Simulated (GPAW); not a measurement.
# A Ta chain with an O atom bridging one bond: converging a transmission, part 3 of 3

How do the numerical settings move the conductance of a Ta chain with an O atom bridging one bond?

GPAW 26.7.0; GPAW LCAO, PAW setups; Landauer transmission from Green's functions with principal layers (ASE), zero bias.

So far, transmission at the Fermi level (one spin): step 2 (the reference run) 4.44; step 9 (19 atoms, SCF mesh 1×1×2) 4.42; step 12 (k-points along the lead 2) 4.57; step 13 (k-points along the lead 4) 4.50; step 14 (k-points along the lead 8) 4.45.

## 17. Width of the vacuum box

The images of the wire across the vacuum must not overlap or polarise each other.

This step: GPAW LCAO, PAW setups; Landauer transmission from Green's functions with principal layers (ASE), zero bias (GPAW 26.7.0).

The cell differs from the one that the last finished run ended in (a 9.000 → 5.000 Å, b 9.000 → 5.000 Å).

run.py reads:

```python
import json
import numpy as np
from ase import Atoms
from ase.transport.calculators import TransportCalculator
from gpaw import GPAW, FermiDirac
from gpaw.lcao.tools import get_lcao_hamiltonian
from scipy.linalg import eigh

# The junction with lead layers at both ends, along the third cell vector
device = Atoms(
    ['Ta', 'Ta', 'Ta', 'Ta', 'Ta', 'Ta', 'Ta', 'O', 'Ta', 'Ta', 'Ta', 'Ta', 'Ta', 'Ta', 'Ta'],
    positions=[
        [2.50000, 2.50000, 1.20000],
        [2.50000, 2.50000, 3.60000],
        [2.50000, 2.50000, 6.00000],
        [2.50000, 2.50000, 8.40000],
        [2.50000, 2.50000, 10.80000],
        [2.50000, 2.50000, 13.20000],
        [2.50000, 2.50000, 15.60000],
        [3.49224, 2.50000, 16.90000],
        [2.50000, 2.50000, 18.20000],
        [2.50000, 2.50000, 20.60000],
        [2.50000, 2.50000, 23.00000],
        [2.50000, 2.50000, 25.40000],
        [2.50000, 2.50000, 27.80000],
        [2.50000, 2.50000, 30.20000],
        [2.50000, 2.50000, 32.60000]],
    cell=[[5.0, 0.0, 0.0], [0.0, 5.0, 0.0], [0.0, 0.0, 33.8]],
    pbc=True)

# One principal layer of the lead: the first 5 atoms of the device
lead = Atoms(
    ['Ta', 'Ta', 'Ta', 'Ta', 'Ta'],
    positions=[
        [2.50000, 2.50000, 1.20000],
        [2.50000, 2.50000, 3.60000],
        [2.50000, 2.50000, 6.00000],
        [2.50000, 2.50000, 8.40000],
        [2.50000, 2.50000, 10.80000]],
    cell=[[5.0, 0.0, 0.0], [0.0, 5.0, 0.0], [0.0, 0.0, 12.0]],
    pbc=True)

settings = dict(mode='lcao', basis='dzp', xc='PBE', h=0.18,
                occupations=FermiDirac(0.1), maxiter=250,
                mixer=dict(beta=0.1, nmaxold=8, weight=100.0),
                convergence=dict(density=0.0001))
energies = np.arange(-3, 3 + 1e-9, 0.075)
eta = 0.0001
n1, n2 = 1, 1
# k and -k transmit alike, so half of the mesh across the current serves
mesh = [(i, j) for i in range(n1) for j in range(n2) if (i, j) <= (-i % n1, -j % n2)]
weights = np.array([1 if (i, j) == (-i % n1, -j % n2) else 2 for i, j in mesh]) / (n1 * n2)

# [... helper functions left out ...]
fermi_lead = ground_state(lead, (1, 1, 10), 'lead.txt')
fermi_device = ground_state(device, (1, 1, 3), 'device.txt')
# [... loop over the mesh left out, but for ...]
        # Shift the lead onto the potential of the device's first layer
        shift = ((H[:, 0, 0] - H0[:, 0, 0]) / S0[0, 0]).real.mean()
# [...]
kT = 8.617333e-5 * 300
bias = [0.1, 0.2, 0.5, 1.0, 1.5, 2.0]
# [... integrals and printing left out ...]
```

Run with:

```console
OMP_NUM_THREADS=1 OPENBLAS_NUM_THREADS=2 python run.py
```

It took 6.7 min on 2 threads of Intel Xeon 6975P-C (Granite Rapids), shared host; peak memory 1.4 GiB.

Numbers from this step:

| Property | Result |
| --- | --- |
| conductance | 3.464 G₀ |
| largest misfit of the first principal layer | 0.06003 eV |
| shift that aligns the lead | 0.007473 eV |
| transmission at the Fermi level (one spin) | 3.459 |

One spin. Table of transmission, zone mean by energy, zero at the Fermi level:

```csv
energy (eV),"transmission, zone mean"
-3.0000,0.949
-2.7750,0.995
-2.4750,0.992
-2.2500,0.987
-2.0250,1.17
-1.7250,1.35
-1.5000,1.47
-1.2750,1.63
-0.9750,1.94
-0.7500,2.26
-0.5250,2.84
-0.2250,3.18
0.0000,3.46
0.2250,4.19
0.5250,4.73
0.6000,4.77
0.7500,4.73
0.9750,4.65
1.2750,4.51
1.5000,4.22
1.7250,3.40
2.0250,2.38
2.2500,1.67
2.4750,1.21
2.7750,1.07
3.0000,1.07
```

Not self-consistent under bias; the bias window is split evenly. Current through one cell, from the zero-bias transmission against bias:

```csv
bias (V),"current through one cell, from the zero-bias transmission (mA)"
0.100,0.0269
0.200,0.0539
0.500,0.138
1.000,0.284
1.500,0.427
2.000,0.558
```

The conductance, 3.46 G₀, lies 22 % below that of the base run.

## 18. Varying the width of the vacuum box, box 6 Å

The cell differs from the one that the last finished run ended in (a 5.000 → 6.000 Å, b 5.000 → 6.000 Å).

run.py, as its differences from that of step 17:

```diff
@@ -12,18 +12,18 @@
     positions=[
-        [2.50000, 2.50000, 1.20000],
-        [2.50000, 2.50000, 3.60000],
-        [2.50000, 2.50000, 6.00000],
-        [2.50000, 2.50000, 8.40000],
-        [2.50000, 2.50000, 10.80000],
-        [2.50000, 2.50000, 13.20000],
-        [2.50000, 2.50000, 15.60000],
-        [3.49224, 2.50000, 16.90000],
-        [2.50000, 2.50000, 18.20000],
-        [2.50000, 2.50000, 20.60000],
-        [2.50000, 2.50000, 23.00000],
-        [2.50000, 2.50000, 25.40000],
-        [2.50000, 2.50000, 27.80000],
-        [2.50000, 2.50000, 30.20000],
-        [2.50000, 2.50000, 32.60000]],
-    cell=[[5.0, 0.0, 0.0], [0.0, 5.0, 0.0], [0.0, 0.0, 33.8]],
+        [3.00000, 3.00000, 1.20000],
+        [3.00000, 3.00000, 3.60000],
+        [3.00000, 3.00000, 6.00000],
+        [3.00000, 3.00000, 8.40000],
+        [3.00000, 3.00000, 10.80000],
+        [3.00000, 3.00000, 13.20000],
+        [3.00000, 3.00000, 15.60000],
+        [3.99224, 3.00000, 16.90000],
+        [3.00000, 3.00000, 18.20000],
+        [3.00000, 3.00000, 20.60000],
+        [3.00000, 3.00000, 23.00000],
+        [3.00000, 3.00000, 25.40000],
+        [3.00000, 3.00000, 27.80000],
+        [3.00000, 3.00000, 30.20000],
+        [3.00000, 3.00000, 32.60000]],
+    cell=[[6.0, 0.0, 0.0], [0.0, 6.0, 0.0], [0.0, 0.0, 33.8]],
     pbc=True)
@@ -34,8 +34,8 @@
     positions=[
-        [2.50000, 2.50000, 1.20000],
-        [2.50000, 2.50000, 3.60000],
-        [2.50000, 2.50000, 6.00000],
-        [2.50000, 2.50000, 8.40000],
-        [2.50000, 2.50000, 10.80000]],
-    cell=[[5.0, 0.0, 0.0], [0.0, 5.0, 0.0], [0.0, 0.0, 12.0]],
+        [3.00000, 3.00000, 1.20000],
+        [3.00000, 3.00000, 3.60000],
+        [3.00000, 3.00000, 6.00000],
+        [3.00000, 3.00000, 8.40000],
+        [3.00000, 3.00000, 10.80000]],
+    cell=[[6.0, 0.0, 0.0], [0.0, 6.0, 0.0], [0.0, 0.0, 12.0]],
     pbc=True)
```

The job ended after 4.7 min (2 threads; peak memory 1.4 GiB).

This step gave:

| Item | Value |
| --- | --- |
| conductance | 4.347 G₀ |
| largest misfit of the first principal layer | 0.04848 eV |
| shift that aligns the lead | 0.01128 eV |
| transmission at the Fermi level (one spin) | 4.390 |

One spin. Table of transmission, zone mean by energy, zero at the Fermi level:

energy (eV), transmission, zone mean and a bar:
```
    -3.00       0.84 #####
    -2.85       0.95 ######
    -2.70       0.99 ######
    -2.55       0.99 ######
    -2.33       0.97 ######
    -2.17       0.99 ######
    -2.02       1.01 ######
    -1.88       2.10 #############
    -1.73       1.32 ########
    -1.57       1.41 #########
    -1.35       1.57 ##########
    -1.20       1.70 ###########
    -1.05       1.84 ############
    -0.90       1.98 #############
    -0.75       2.12 ##############
    -0.60       2.29 ###############
    -0.38       2.69 #################
    -0.23       3.35 #####################
    -0.07       4.15 ###########################
     0.00       4.39 ############################
     0.07       4.48 #############################
     0.23       4.59 #############################
     0.38       4.68 ##############################
     0.45       4.68 ##############################
     0.60       4.66 ##############################
     0.75       4.64 ##############################
     0.90       4.60 #############################
     1.05       4.50 #############################
     1.20       4.36 ############################
     1.35       4.18 ###########################
     1.57       3.75 ########################
     1.73       3.27 #####################
     1.88       2.60 #################
     2.02       1.45 #########
     2.17       0.77 #####
     2.33       0.51 ###
     2.40       0.97 ######
     2.55       0.02 
     2.70       0.18 #
     2.85       0.77 #####
     3.00       0.99 ######
```

Not self-consistent under bias; the bias window is split evenly. Current through one cell, from the zero-bias transmission against bias:

```csv
bias (V),"current through one cell, from the zero-bias transmission (mA)"
0.100,0.0336
0.200,0.0667
0.500,0.161
1.000,0.304
1.500,0.438
2.000,0.566
```

The conductance, 4.35 G₀, lies 1.5 % below that of the base run.

## 19. Varying the width of the vacuum box, box 7.5 × 7.5 Å

The cell differs from the one that the last finished run ended in (a 6.000 → 7.500 Å, b 6.000 → 7.500 Å).

run.py, as its differences from that of step 18:

```diff
@@ -12,18 +12,18 @@
     positions=[
-        [3.00000, 3.00000, 1.20000],
-        [3.00000, 3.00000, 3.60000],
-        [3.00000, 3.00000, 6.00000],
-        [3.00000, 3.00000, 8.40000],
-        [3.00000, 3.00000, 10.80000],
-        [3.00000, 3.00000, 13.20000],
-        [3.00000, 3.00000, 15.60000],
-        [3.99224, 3.00000, 16.90000],
-        [3.00000, 3.00000, 18.20000],
-        [3.00000, 3.00000, 20.60000],
-        [3.00000, 3.00000, 23.00000],
-        [3.00000, 3.00000, 25.40000],
-        [3.00000, 3.00000, 27.80000],
-        [3.00000, 3.00000, 30.20000],
-        [3.00000, 3.00000, 32.60000]],
-    cell=[[6.0, 0.0, 0.0], [0.0, 6.0, 0.0], [0.0, 0.0, 33.8]],
+        [3.75000, 3.75000, 1.20000],
+        [3.75000, 3.75000, 3.60000],
+        [3.75000, 3.75000, 6.00000],
+        [3.75000, 3.75000, 8.40000],
+        [3.75000, 3.75000, 10.80000],
+        [3.75000, 3.75000, 13.20000],
+        [3.75000, 3.75000, 15.60000],
+        [4.74224, 3.75000, 16.90000],
+        [3.75000, 3.75000, 18.20000],
+        [3.75000, 3.75000, 20.60000],
+        [3.75000, 3.75000, 23.00000],
+        [3.75000, 3.75000, 25.40000],
+        [3.75000, 3.75000, 27.80000],
+        [3.75000, 3.75000, 30.20000],
+        [3.75000, 3.75000, 32.60000]],
+    cell=[[7.5, 0.0, 0.0], [0.0, 7.5, 0.0], [0.0, 0.0, 33.8]],
     pbc=True)
@@ -34,8 +34,8 @@
     positions=[
-        [3.00000, 3.00000, 1.20000],
-        [3.00000, 3.00000, 3.60000],
-        [3.00000, 3.00000, 6.00000],
-        [3.00000, 3.00000, 8.40000],
-        [3.00000, 3.00000, 10.80000]],
-    cell=[[6.0, 0.0, 0.0], [0.0, 6.0, 0.0], [0.0, 0.0, 12.0]],
+        [3.75000, 3.75000, 1.20000],
+        [3.75000, 3.75000, 3.60000],
+        [3.75000, 3.75000, 6.00000],
+        [3.75000, 3.75000, 8.40000],
+        [3.75000, 3.75000, 10.80000]],
+    cell=[[7.5, 0.0, 0.0], [0.0, 7.5, 0.0], [0.0, 0.0, 12.0]],
     pbc=True)
```

It took 3.8 min on 2 threads; peak memory 1.5 GiB.

The conductance equals that of the base run to 0.2 %.

## 20. Varying the width of the vacuum box, box 11 × 11 Å

The cell differs from the one that the last finished run ended in (a 7.500 → 11.000 Å, b 7.500 → 11.000 Å).

run.py, as its differences from that of step 19:

```diff
@@ -12,18 +12,18 @@
     positions=[
-        [3.75000, 3.75000, 1.20000],
-        [3.75000, 3.75000, 3.60000],
-        [3.75000, 3.75000, 6.00000],
-        [3.75000, 3.75000, 8.40000],
-        [3.75000, 3.75000, 10.80000],
-        [3.75000, 3.75000, 13.20000],
-        [3.75000, 3.75000, 15.60000],
-        [4.74224, 3.75000, 16.90000],
-        [3.75000, 3.75000, 18.20000],
-        [3.75000, 3.75000, 20.60000],
-        [3.75000, 3.75000, 23.00000],
-        [3.75000, 3.75000, 25.40000],
-        [3.75000, 3.75000, 27.80000],
-        [3.75000, 3.75000, 30.20000],
-        [3.75000, 3.75000, 32.60000]],
-    cell=[[7.5, 0.0, 0.0], [0.0, 7.5, 0.0], [0.0, 0.0, 33.8]],
+        [5.50000, 5.50000, 1.20000],
+        [5.50000, 5.50000, 3.60000],
+        [5.50000, 5.50000, 6.00000],
+        [5.50000, 5.50000, 8.40000],
+        [5.50000, 5.50000, 10.80000],
+        [5.50000, 5.50000, 13.20000],
+        [5.50000, 5.50000, 15.60000],
+        [6.49224, 5.50000, 16.90000],
+        [5.50000, 5.50000, 18.20000],
+        [5.50000, 5.50000, 20.60000],
+        [5.50000, 5.50000, 23.00000],
+        [5.50000, 5.50000, 25.40000],
+        [5.50000, 5.50000, 27.80000],
+        [5.50000, 5.50000, 30.20000],
+        [5.50000, 5.50000, 32.60000]],
+    cell=[[11.0, 0.0, 0.0], [0.0, 11.0, 0.0], [0.0, 0.0, 33.8]],
     pbc=True)
@@ -34,8 +34,8 @@
     positions=[
-        [3.75000, 3.75000, 1.20000],
-        [3.75000, 3.75000, 3.60000],
-        [3.75000, 3.75000, 6.00000],
-        [3.75000, 3.75000, 8.40000],
-        [3.75000, 3.75000, 10.80000]],
-    cell=[[7.5, 0.0, 0.0], [0.0, 7.5, 0.0], [0.0, 0.0, 12.0]],
+        [5.50000, 5.50000, 1.20000],
+        [5.50000, 5.50000, 3.60000],
+        [5.50000, 5.50000, 6.00000],
+        [5.50000, 5.50000, 8.40000],
+        [5.50000, 5.50000, 10.80000]],
+    cell=[[11.0, 0.0, 0.0], [0.0, 11.0, 0.0], [0.0, 0.0, 12.0]],
     pbc=True)
```

It took 3.9 min on 2 threads; peak memory 2.3 GiB.

One spin. Transmission, zone mean against energy, zero at the Fermi level:

```csv
energy (eV),"transmission, zone mean"
-3.00,0.725
-2.85,0.889
-2.70,0.980
-2.55,0.997
-2.33,0.961
-2.17,0.976
-2.02,0.992
-1.88,1.01
-1.73,1.15
-1.57,1.34
-1.35,1.53
-1.20,1.67
-1.05,1.82
-0.90,1.97
-0.75,2.11
-0.60,2.29
-0.38,2.67
-0.23,3.02
-0.07,4.28
0.00,4.45
0.07,4.51
0.23,4.64
0.38,4.69
0.60,4.62
0.75,4.53
0.90,4.35
1.05,3.97
1.20,3.33
1.35,2.18
1.57,1.97
1.73,1.70
1.88,1.35
2.02,0.726
2.17,0.134
2.33,0.615
2.55,0.902
2.62,0.991
2.70,0.986
2.85,0.837
3.00,0.660
```

The conductance equals that of the base run to 0.2 %.

## 21. Varying the width of the vacuum box, box 13 × 13 Å

The cell differs from the one that the last finished run ended in (a 11.000 → 13.000 Å, b 11.000 → 13.000 Å).

run.py, as its differences from that of step 20:

```diff
@@ -12,18 +12,18 @@
     positions=[
-        [5.50000, 5.50000, 1.20000],
-        [5.50000, 5.50000, 3.60000],
-        [5.50000, 5.50000, 6.00000],
-        [5.50000, 5.50000, 8.40000],
-        [5.50000, 5.50000, 10.80000],
-        [5.50000, 5.50000, 13.20000],
-        [5.50000, 5.50000, 15.60000],
-        [6.49224, 5.50000, 16.90000],
-        [5.50000, 5.50000, 18.20000],
-        [5.50000, 5.50000, 20.60000],
-        [5.50000, 5.50000, 23.00000],
-        [5.50000, 5.50000, 25.40000],
-        [5.50000, 5.50000, 27.80000],
-        [5.50000, 5.50000, 30.20000],
-        [5.50000, 5.50000, 32.60000]],
-    cell=[[11.0, 0.0, 0.0], [0.0, 11.0, 0.0], [0.0, 0.0, 33.8]],
+        [6.50000, 6.50000, 1.20000],
+        [6.50000, 6.50000, 3.60000],
+        [6.50000, 6.50000, 6.00000],
+        [6.50000, 6.50000, 8.40000],
+        [6.50000, 6.50000, 10.80000],
+        [6.50000, 6.50000, 13.20000],
+        [6.50000, 6.50000, 15.60000],
+        [7.49224, 6.50000, 16.90000],
+        [6.50000, 6.50000, 18.20000],
+        [6.50000, 6.50000, 20.60000],
+        [6.50000, 6.50000, 23.00000],
+        [6.50000, 6.50000, 25.40000],
+        [6.50000, 6.50000, 27.80000],
+        [6.50000, 6.50000, 30.20000],
+        [6.50000, 6.50000, 32.60000]],
+    cell=[[13.0, 0.0, 0.0], [0.0, 13.0, 0.0], [0.0, 0.0, 33.8]],
     pbc=True)
@@ -34,8 +34,8 @@
     positions=[
-        [5.50000, 5.50000, 1.20000],
-        [5.50000, 5.50000, 3.60000],
-        [5.50000, 5.50000, 6.00000],
-        [5.50000, 5.50000, 8.40000],
-        [5.50000, 5.50000, 10.80000]],
-    cell=[[11.0, 0.0, 0.0], [0.0, 11.0, 0.0], [0.0, 0.0, 12.0]],
+        [6.50000, 6.50000, 1.20000],
+        [6.50000, 6.50000, 3.60000],
+        [6.50000, 6.50000, 6.00000],
+        [6.50000, 6.50000, 8.40000],
+        [6.50000, 6.50000, 10.80000]],
+    cell=[[13.0, 0.0, 0.0], [0.0, 13.0, 0.0], [0.0, 0.0, 12.0]],
     pbc=True)
```

It took 4.3 min on 2 threads; peak memory 3 GiB.

The conductance equals that of the base run to 0.2 %.

## 22. Convergence in the width of the vacuum box

This step: convergence of the conductance (GPAW 26.7.0).

The conductance by width of the vacuum box:

```csv
width of the vacuum box (Å),conductance (G₀)
5.00,3.46
6.00,4.35
7.50,4.41
9.00,4.41
11.00,4.42
13.00,4.42
```

## 23. Results

| Quantity | Value |
| --- | --- |
| conductance at the base settings | 4.41 G₀ |
| range over the periods in a principal layer (3 to 6) | 4.41 to 4.60 G₀ |
| range over the lead periods between scatterer and principal layer (0 to 6) | 4.38 to 4.41 G₀ |
| range over the k-points along the lead (2 to 30) | 4.40 to 4.44 G₀ |
| range over the width of the vacuum box (5 to 13 Å) | 3.46 to 4.42 G₀ |

**Reading.** At the base settings the conductance, averaged at 300 K, is 4.41 G₀. In the periods in a principal layer, 4 already gives the conductance within 3 % of the finest value tried; currents at finite bias may need more. In the lead periods between scatterer and principal layer, no value tried moves the conductance by 3 %. In the k-points along the lead, no value tried moves the conductance by 3 %. In the width of the vacuum box, 6 Å already gives the conductance within 3 % of the finest value tried; currents at finite bias may need more. T is read at the junction's Fermi level after the lead is aligned to it, so the test of the lead's mesh is blind to a shift of the lead's own level, and the junction's own mesh wasn't varied. Over the ranges tried, the width of the vacuum box moves it most, counted as a ratio. The geometry was built from estimated bond lengths and not relaxed, so the numbers describe this model structure. The run had no spin polarisation, so a magnetic state, which chains and small molecules with open shells often have, wasn't tested. Spin-orbit coupling is left out, which matters for the heavy atoms here. An evenly spaced straight chain is an idealisation: free chains tend to dimerise, zigzag or, where a band edge lies near the Fermi level, turn magnetic. The currents use the zero-bias T(E) throughout, which holds only while the bias is small against the distance to the nearest feature. The thermopower isn't quoted: it samples T(E) farther from the Fermi level than the conductance does, and the energy grid wasn't tested for it.

[Logs are printed without paths, hosts, clocks, repeated set-up lines and the standing remarks that a program may print on its own settings, such as how far it seeks lower states.]

[Hosts, paths, dates, database ids (printed as entryN), source tags and the programs' standing remarks are cut or masked in the printed files.]
